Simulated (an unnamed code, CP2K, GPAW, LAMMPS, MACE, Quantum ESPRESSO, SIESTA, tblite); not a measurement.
**SIESTA on Cu22Zr78 (at. %) with crystalline order left by the classical run (65 atoms): settings against a plane-wave reference**

Aim: run Cu22Zr78 (at. %) with crystalline order left by the classical run (65 atoms) in SIESTA and see how near its forces come to a plane-wave reference.

Calculated with SIESTA 5.4.2; the method is named at each step.

In doubt: a PseudoDojo file used here is known to give poor structures and forces (steps 2, 3), which bears on pressures, cells, forces and phonons.

## Step 1: The starting structure

The cell holds 65 atoms: 14 Cu and 51 Zr. Cell: a = 11.101 Å, b = 11.101 Å, c = 11.101 Å, α = 90.0°, β = 90.0°, γ = 90.0°. 65 atoms (14 Cu, 51 Zr) placed at random at 6.15 g/cm³, melted at 2200 K for 10 ps at fixed volume with the Finnis-Sinclair Cu-Zr potential (Mendelev, file CuZr_mm.eam.fs of the LAMMPS distribution). Quenched from 2200 K to 300 K at 3 K/ps and zero pressure, held 5 ps, then minimised at fixed cell.

The yardstick, on the same geometry:

```
method                 : Kohn-Sham DFT, PBE, SSSP efficiency 1.3.0 pseudopotentials, plane waves (Quantum ESPRESSO 7.5); sssp-pbe-1.3.0-efficiency, cutoffs 60/480 Ry, Γ point
r.m.s. force component : 0.274 eV/Å
longest force          : 0.8849 eV/Å
pressure               : -0.8417 GPa
time                   : 7.1 min on 4 MPI ranks of Arm Neoverse V1, shared host
CPU time               : 28 min
```

## Step 2: PBE, DZP, shift 0.01 Ry, mesh 500 Ry

Method: Kohn-Sham DFT, PBE, PseudoDojo 0.4.1 norm-conserving pseudopotentials (converted to PSML), numerical atomic orbitals (DZP), diagonalisation.

The .psml files are PseudoDojo norm-conserving potentials that we converted to this format, checked against plane waves on the same files for H, C, O, Si, Ge and Ca alone.

input.fdf

```
SystemLabel cell
NumberOfAtoms 65
NumberOfSpecies 2
%block ChemicalSpeciesLabel
  1 29 Cu
  2 40 Zr
%endblock ChemicalSpeciesLabel
LatticeConstant 1.0 Ang
%block LatticeVectors
  11.10125 0.00000 0.00000
  0.00000 11.10125 0.00000
  0.00000 0.00000 11.10125
%endblock LatticeVectors
PAO.BasisSize DZP
PAO.EnergyShift 0.01 Ry
XC.Functional GGA
XC.Authors PBE
MeshCutoff 500 Ry
%block kgrid_Monkhorst_Pack
  1 0 0 0.0
  0 1 0 0.0
  0 0 1 0.0
%endblock kgrid_Monkhorst_Pack
SolutionMethod diagon
OccupationFunction FD
ElectronicTemperature 580 K
SCF.Mixer.Method Pulay
SCF.Mixer.Weight 0.05
SCF.Mixer.History 8
SCF.Mix Hamiltonian
MaxSCFIterations 300
SCF.DM.Tolerance 1e-04
SCF.H.Tolerance 1.0e-3 eV
WriteForces T
Write.HirshfeldPop T
Write.VoronoiPop T
Write.DM F
Write.H F
XML.Write F
AtomicCoordinatesFormat Fractional
%block AtomicCoordinatesAndAtomicSpecies
  0.67206 0.72032 0.06804 1
  0.76895 0.63071 0.74615 1
  0.60178 0.97438 0.48174 1
  0.66798 0.35542 0.16846 1
  0.08383 0.87727 0.23547 1
  0.58593 0.69643 0.84456 1
  0.77553 0.04979 0.05151 1
  0.03857 0.42355 0.96546 1
  0.92291 0.78086 0.62550 1
  0.37471 0.03571 0.53283 1
  0.22146 0.71044 0.86291 1
  0.72116 0.76706 0.40755 1
  0.18516 0.84056 0.03456 1
  0.05207 0.19744 0.86641 1
  0.39874 0.38125 0.21886 2
  0.59884 0.94452 0.94011 2
  0.40453 0.29245 0.88988 2
  0.84401 0.06216 0.78054 2
  0.53417 0.09780 0.72675 2
  0.02008 0.01466 0.02253 2
  0.00505 0.70310 0.39186 2
  0.08781 0.90196 0.77245 2
  0.02244 0.66457 0.07204 2
  0.49111 0.16810 0.37694 2
  0.18917 0.70239 0.59400 2
  0.80222 0.56828 0.24409 2
  0.50704 0.15378 0.10472 2
  0.67952 0.24398 0.91876 2
  0.71713 0.20338 0.56609 2
  0.53704 0.63102 0.26153 2
  0.73392 0.13100 0.27731 2
  0.39380 0.85221 0.72760 2
  0.57709 0.90512 0.23288 2
  0.39921 0.81873 0.43726 2
  0.88823 0.35733 0.75021 2
  0.14261 0.94888 0.47850 2
  0.23123 0.12314 0.70022 2
  0.20064 0.23782 0.08564 2
  0.41495 0.76655 0.02816 2
  0.82694 0.55339 0.53261 2
  0.08322 0.44987 0.52635 2
  0.30080 0.99635 0.22518 2
  0.18395 0.38442 0.76364 2
  0.01418 0.60350 0.77733 2
  0.26110 0.51948 0.02053 2
  0.01496 0.11329 0.28219 2
  0.22808 0.23282 0.40262 2
  0.79778 0.51968 0.96817 2
  0.86113 0.96752 0.47470 2
  0.31660 0.02862 0.93503 2
  0.62177 0.42932 0.72346 2
  0.25382 0.69031 0.24714 2
  0.84402 0.81008 0.90987 2
  0.68820 0.85691 0.67376 2
  0.60671 0.41073 0.41459 2
  0.87523 0.33452 0.37702 2
[... 5 atom lines left out ...]
  0.08904 0.44853 0.24818 2
  0.90040 0.27647 0.08532 2
  0.38192 0.56568 0.74841 2
  0.00703 0.18735 0.57619 2
%endblock AtomicCoordinatesAndAtomicSpecies
```

The run is started by

```
$ OMP_NUM_THREADS=1 mpirun -np 2 siesta < input.fdf > output.txt
```

Log:

```text
Version         : 5.4.2
reinit: System Name:
reinit: System Label: cell
initatom: Reading input for the pseudopotentials and atomic orbitals ----------
Species number:   1 Atomic number:   29 Label: Cu
Species number:   2 Atomic number:   40 Label: Zr
Ground state valence configuration (from tables):   4s01  4p00  3d10  4f00
Ground state valence configuration (from tables):   5s02  5p00  4d02  4f00
---- Processing specs for species: Cu
GGA--PBE XC_GGA_X_PBE--XC_GGA_C_PBE pb
Semicore shell(s) with  8 electrons included in the valence for Cu
---- Processing specs for species: Zr
GGA--PBE XC_GGA_X_PBE--XC_GGA_C_PBE pb
Semicore shell(s) with  8 electrons included in the valence for Zr
Semicore shell(s): 3s 3p
Fallback to non-perturbative polarization scheme for Cu
Please see the manual if this is not desired in principle
Semicore shell(s): 4s 4p
Fallback to non-perturbative polarization scheme for Zr
Please see the manual if this is not desired in principle
Cu pseudopotential only contains V_ls up to l=2 -- lmxkb reset.
Zr pseudopotential only contains V_ls up to l=2 -- lmxkb reset.
Using PAO.SplitTailNorm
%block ChemicalSpeciesLabel
    1   29 Cu                      # Species index, atomic number, species label
    2   40 Zr                      # Species index, atomic number, species label
%endblock ChemicalSpeciesLabel
%block PAO.Basis                 # Define Basis set
Cu                    5                    # Species label, number of l-shells
 n=3   0   1                         # n, l, Nzeta
   2.152
   1.000
 n=4   0   2                         # n, l, Nzeta
   6.292      4.520
   1.000      1.000
 n=3   1   1                         # n, l, Nzeta
   2.384
   1.000
 n=4   1   1                         # n, l, Nzeta
   6.292
   1.000
 n=3   2   2                         # n, l, Nzeta
   4.057      2.474
   1.000      1.000
Zr                    5                    # Species label, number of l-shells
 n=4   0   1                         # n, l, Nzeta
[...]
n=5   0   2                         # n, l, Nzeta
   7.890      5.955
   1.000      1.000
 n=4   1   1                         # n, l, Nzeta
[...]
1.000
 n=5   1   1                         # n, l, Nzeta
   7.890
   1.000
 n=4   2   2                         # n, l, Nzeta
   6.204      4.343
   1.000      1.000
%endblock PAO.Basis
coor:   Atomic-coordinates input format  =     Fractional
siesta: System type = bulk
initatomlists: Number of atoms, orbitals, and projectors:     65  1235  1170
siesta: ******************** Simulation parameters ****************************
Total number of electrons:   878.000000
Total ionic charge:   878.000000
 Kpoints in:            1 . Kpoints trimmed:            1
siesta: k-grid: Number of k-points = 1
siesta: k-points from Monkhorst-Pack grid
siesta: k-cutoff (effective) =     5.551 Ang
siesta: k-point supercell and displacements
siesta: k-grid:     1     0     0      0.000
siesta: k-grid:     0     1     0      0.000
siesta: k-grid:     0     0     1      0.000
                     ====================================
                        Single-point calculation
                     ====================================
outcell: Unit cell vectors (Ang):
       11.101250    0.000000    0.000000
        0.000000   11.101250    0.000000
        0.000000    0.000000   11.101250
outcell: Cell vector modules (Ang)   :   11.101250   11.101250   11.101250
outcell: Cell angles (23,13,12) (deg):     90.0000     90.0000     90.0000
outcell: Cell volume (Ang**3)        :   1368.0931
Gamma-point calculation with multiply-connected orbital pairs
Gamma-point calculation with multiply-connected orbital pairs
Folding of H and S implicitly performed
Folding of H and S implicitly performed
new_DM -- step:     1
Initializing Density Matrix...
Attempting to read DM from file... Failed...
DM filled with atomic data:
InitMesh: MESH = 150 x 150 x 150 = 3375000
InitMesh: Mesh cutoff (required, used) =   500.000   504.592 Ry
stepf: Fermi-Dirac step function
        iscf     Eharris(eV)        E_KS(eV)     FreeEng(eV)     dDmax    Ef(eV) dHmax(eV)
   scf:    1  -105736.990883  -130457.253159  -130457.766198  1.928503 -2.638138242.612477
   scf:    2  -133414.463535  -140451.581229  -140452.116718  1.857046 -3.928633 91.905509
   scf:    3  -142604.217863  -142339.124985  -142339.843070  1.302696 -4.002787 16.751345
   scf:    4  -142412.346265  -142391.456412  -142392.161992  0.234819 -4.077724  8.191568
   scf:    5  -142411.451248  -142404.625299  -142405.326755  0.081940 -4.137740  6.062607
   scf:    6  -142418.941432  -142412.825171  -142413.524986  0.079201 -4.205631  4.175895
   scf:    7  -142431.499032  -142423.737100  -142424.455727  0.178580 -4.378402  3.049600
[...]
scf:   28  -142429.311648  -142429.311645  -142430.055464  0.000045 -4.677882  0.001467
   scf:   29  -142429.311653  -142429.311649  -142430.055466  0.000059 -4.677989  0.001081
   scf:   30  -142429.311665  -142429.311657  -142430.055468  0.000055 -4.678080  0.000956
SCF Convergence by DM+H criterion
max |DM_out - DM_in|         :     0.0000548036
max |H_out - H_in|      (eV) :     0.0009556630
SCF cycle converged after 30 iterations
Using DM_out to compute the final energy and forces
siesta: E_KS(eV) =          -142429.3117
siesta: E_KS - E_eggbox =   -142429.3117
siesta: Atomic forces (eV/Ang):
     1   -0.120581    0.055275   -0.157331
     2    0.147024    0.191928    0.029246
     3    0.079733   -0.207331   -0.043266
     4    0.205689    0.204352    0.329446
     5   -0.168308   -0.186555    0.063144
     6    0.085640    0.042085    0.051178
[...]
63    0.208578    0.023750    0.187101
    64   -0.034954   -0.133076    0.372848
    65   -0.300569   -0.844597   -0.099446
----------------------------------------
   Tot    0.002433    0.002550    0.006396
----------------------------------------
   Max    0.844597
   Res    0.288658    sqrt( Sum f_i^2 / 3N )
----------------------------------------
   Max    0.844597    constrained
Stress tensor Voigt[x,y,z,yz,xz,xy] (kbar):       21.64       20.29       36.13        2.28        4.31       -2.05
(Free)E + p*V (eV/cell)  -142452.2747
Target enthalpy (eV/cell)  -142430.0555
siesta: Program's energy decomposition (eV):
siesta: Ebs     =    -27201.553164
siesta: Eions   =    196819.457844
siesta: Ena     =     27848.065555
siesta: Ekin    =     53015.164000
siesta: Enl     =     -5361.593331
siesta: DEna    =      1567.913912
siesta: DUscf   =        65.520238
siesta: Ex      =    -21275.021641
siesta: Ec      =     -1469.902547
siesta: Exc     =    -22744.924188
siesta: Eharris =   -142429.311665
siesta: Etot    =   -142429.311657
siesta: FreeEng =   -142430.055468
siesta: Final energy (eV):
siesta:  Band Struct. =  -27201.553164
siesta:       Kinetic =   53015.164000
siesta:       Hartree =   43087.326850
siesta:         Exch. =  -21275.021641
siesta:         Corr. =   -1469.902547
siesta:   Exch.-corr. =  -22744.924188
siesta:  Ion-electron = -145744.449161
siesta:       Ion-ion =  -70042.429158
siesta:         Total = -142429.311657
siesta:         Fermi =      -4.678080
siesta: Stress tensor (static) (eV/Ang**3):
siesta:     0.013507   -0.001283    0.002693
siesta:    -0.001283    0.012665    0.001426
siesta:     0.002693    0.001426    0.022551
siesta: Cell volume =       1368.093090 Ang**3
siesta: Pressure (static):
siesta:                Solid            Molecule  Units
siesta:          -0.00017689         -0.00019752  Ry/Bohr**3
siesta:          -0.01624102         -0.01813578  eV/Ang**3
siesta:         -26.02097481        -29.05671846  kBar
    Orbital volume contribution        =          70.534396 eV
    (Free)E + p_basis*V_orbitals       =     -142359.521072 eV
    (Free)Eharris+ p_basis*V_orbitals  =     -142359.521080 eV
Hirshfeld Atomic Populations:
Atom #   charge [q] valence [e]  Species
     1     0.370095   18.629905  Cu
     2     0.346558   18.653442  Cu
     3     0.366667   18.633333  Cu
     4     0.421332   18.578668  Cu
     5     0.370481   18.629519  Cu
     6     0.352917   18.647083  Cu
[...]
15    -0.049230   12.049230  Zr
    16    -0.144073   12.144073  Zr
    17    -0.016733   12.016733  Zr
    18    -0.063578   12.063578  Zr
    19    -0.085629   12.085629  Zr
    20    -0.207620   12.207620  Zr
[...]
--------------------
 Total    -0.000043
Voronoi Atomic Populations:
Atom #   charge [q] valence [e]  Species
[...]
12     0.105895   18.894105  Cu
    13     0.102193   18.897807  Cu
    14     0.103459   18.896541  Cu
[...]
63    -0.032209   12.032209  Zr
    64    -0.031605   12.031605  Zr
    65    -0.024069   12.024069  Zr
--------------------
 Total    -0.000043
```

Hardware: 2 MPI ranks of Arm Neoverse V1, shared host.

Banners, paths, timers and routine set-up lines are dropped from the logs unmarked, and long logs keep their key lines alone; longer cuts are marked.

Against the reference:

| Item | Value |
| --- | --- |
| r.m.s. force component | 0.2887 eV/Å |
| r.m.s. difference of force components | 43.6 meV/Å |
| longest difference of force vectors | 144.1 meV/Å |
| force difference over r.m.s. force | 15.91 % |
| slope of forces against the reference's | 1.042 |
| correlation of force components | 0.9893 |
| pressure | -2.602 GPa |
| pressure difference | -1.76 GPa |

Length of the force difference by element (eV/Å):

```
element  atoms   mean  most
     Cu     14  0.096  0.14
     Zr     51  0.061  0.13
```

A closer look about Cu14, which has 11 bonded neighbours where the commonest count for Cu is 10: 12 atoms, nearest first, numbered in the order of the input, with positions taken from that point.

```
atom      x      y      z  distance (Å)  bonds  Hirshfeld charge (e)     Fx     Fy  Fz (eV/Å)
Cu14   0.00   0.00   0.00          0.00     11                  0.39   0.19  -0.11      -0.17
Zr20  -0.36  -2.03   1.73          2.69     12                 -0.21  -0.29   0.07       0.09
 Cu8  -0.15   2.51   1.10          2.74     10                  0.38   0.14   0.19      -0.03
Zr43   1.46   2.08  -1.14          2.78     11                 -0.11  -0.02   0.21       0.31
Zr37   1.99  -0.82  -1.84          2.84     12                 -0.13   0.06  -0.11       0.81
Zr35  -1.82   1.77  -1.29          2.85     13                 -0.09   0.01   0.19       0.08
Zr18  -2.31  -1.50  -0.95          2.92     14                 -0.06   0.19  -0.13      -0.09
Zr38   1.65   0.45   2.43          2.97     13                 -0.06  -0.28   0.16      -0.58
Zr63  -1.68   0.88   2.43          3.08     12                 -0.15   0.21   0.02       0.19
Zr65  -0.50  -0.11  -3.22          3.26     12                 -0.04  -0.30  -0.84      -0.10
Zr22   0.40  -3.28  -1.04          3.46     13                 -0.12  -0.54  -0.33       0.11
Zr50   2.94  -1.87   0.76          3.57     13                 -0.09   0.10  -0.40       0.19
```

Forces lie 16 % from the reference's.

## Step 3: PBE, SZP, shift 0.01 Ry, mesh 500 Ry

Method: Kohn-Sham DFT, PBE, PseudoDojo 0.4.1 norm-conserving pseudopotentials (converted to PSML), numerical atomic orbitals (SZP), diagonalisation.

Changes to input.fdf since step 2:

```diff
@@ -13,3 +13,3 @@
 %endblock LatticeVectors
-PAO.BasisSize DZP
+PAO.BasisSize SZP
 PAO.EnergyShift 0.01 Ry
```

Log:

```text
Version         : 5.4.2
reinit: System Name:
reinit: System Label: cell
initatom: Reading input for the pseudopotentials and atomic orbitals ----------
Species number:   1 Atomic number:   29 Label: Cu
Species number:   2 Atomic number:   40 Label: Zr
Ground state valence configuration (from tables):   4s01  4p00  3d10  4f00
Ground state valence configuration (from tables):   5s02  5p00  4d02  4f00
---- Processing specs for species: Cu
GGA--PBE XC_GGA_X_PBE--XC_GGA_C_PBE pb
Semicore shell(s) with  8 electrons included in the valence for Cu
[... lines left out ...]
stepf: Fermi-Dirac step function
        iscf     Eharris(eV)        E_KS(eV)     FreeEng(eV)     dDmax    Ef(eV) dHmax(eV)
[... lines left out ...]
SCF Convergence by DM+H criterion
[... lines left out ...]
SCF cycle converged after 30 iterations
[... lines left out ...]
   Max    0.925712
[... lines left out ...]
   Max    0.925712    constrained
Stress tensor Voigt[x,y,z,yz,xz,xy] (kbar):        9.10        8.89       24.96        2.25        4.51       -2.49
[... lines left out ...]
siesta: FreeEng =   -142417.580910
[... lines left out ...]
siesta:       Ion-ion =  -70042.429158
siesta:         Total = -142416.842560
siesta:         Fermi =      -4.655620
siesta: Stress tensor (static) (eV/Ang**3):
siesta:     0.005682   -0.001552    0.002814
siesta:    -0.001551    0.005550    0.001406
siesta:     0.002814    0.001406    0.015581
siesta: Cell volume =       1368.093090 Ang**3
siesta: Pressure (static):
siesta:                Solid            Molecule  Units
siesta:          -0.00009735         -0.00012814  Ry/Bohr**3
siesta:          -0.00893783         -0.01176543  eV/Ang**3
siesta:         -14.31998225        -18.85029516  kBar
    Orbital volume contribution        =          57.788342 eV
    (Free)E + p_basis*V_orbitals       =     -142359.792568 eV
    (Free)Eharris+ p_basis*V_orbitals  =     -142359.792575 eV
Hirshfeld Atomic Populations:
Atom #   charge [q] valence [e]  Species
     1     0.360782   18.639218  Cu
     2     0.343870   18.656130  Cu
     3     0.357658   18.642342  Cu
[...]
15    -0.048056   12.048056  Zr
    16    -0.140862   12.140862  Zr
    17    -0.016078   12.016078  Zr
[...]
--------------------
 Total    -0.000042
Voronoi Atomic Populations:
Atom #   charge [q] valence [e]  Species
[...]
13     0.106898   18.893102  Cu
    14     0.103294   18.896706  Cu
[...]
64    -0.032037   12.032037  Zr
    65    -0.021955   12.021955  Zr
--------------------
 Total    -0.000042
```

Numbers from this run, and their distance from the reference:

```yaml
r_m_s_force_component: 0.2913 eV/Å
r_m_s_difference_of_force_components: 52.46 meV/Å
longest_difference_of_force_vectors: 199.1 meV/Å
force_difference_over_r_m_s_force: 19.14 %
slope_of_forces_against_the_reference_s: 1.047
correlation_of_force_components: 0.9846
pressure: -1.432 GPa
pressure_difference: -0.5903 GPa
```

This is a coarse setting, run to see what it loses.

Against the first run (16 %), the force difference from the reference is 19 %, with 845 basis functions against 1235: the smaller basis costs accuracy.

[end of part 1 of 2]

[Also dropped from logs without a mark: logging warnings of Python, and SIESTA's first energy breakdown and zero terms.]

[Logs are printed without paths, hosts, clocks, repeated set-up lines and the standing remarks that a program may print on its own settings, such as how far it seeks lower states.]

[Hosts, paths, dates, database ids (printed as entryN), source tags and the programs' standing remarks are cut or masked in the printed files.]
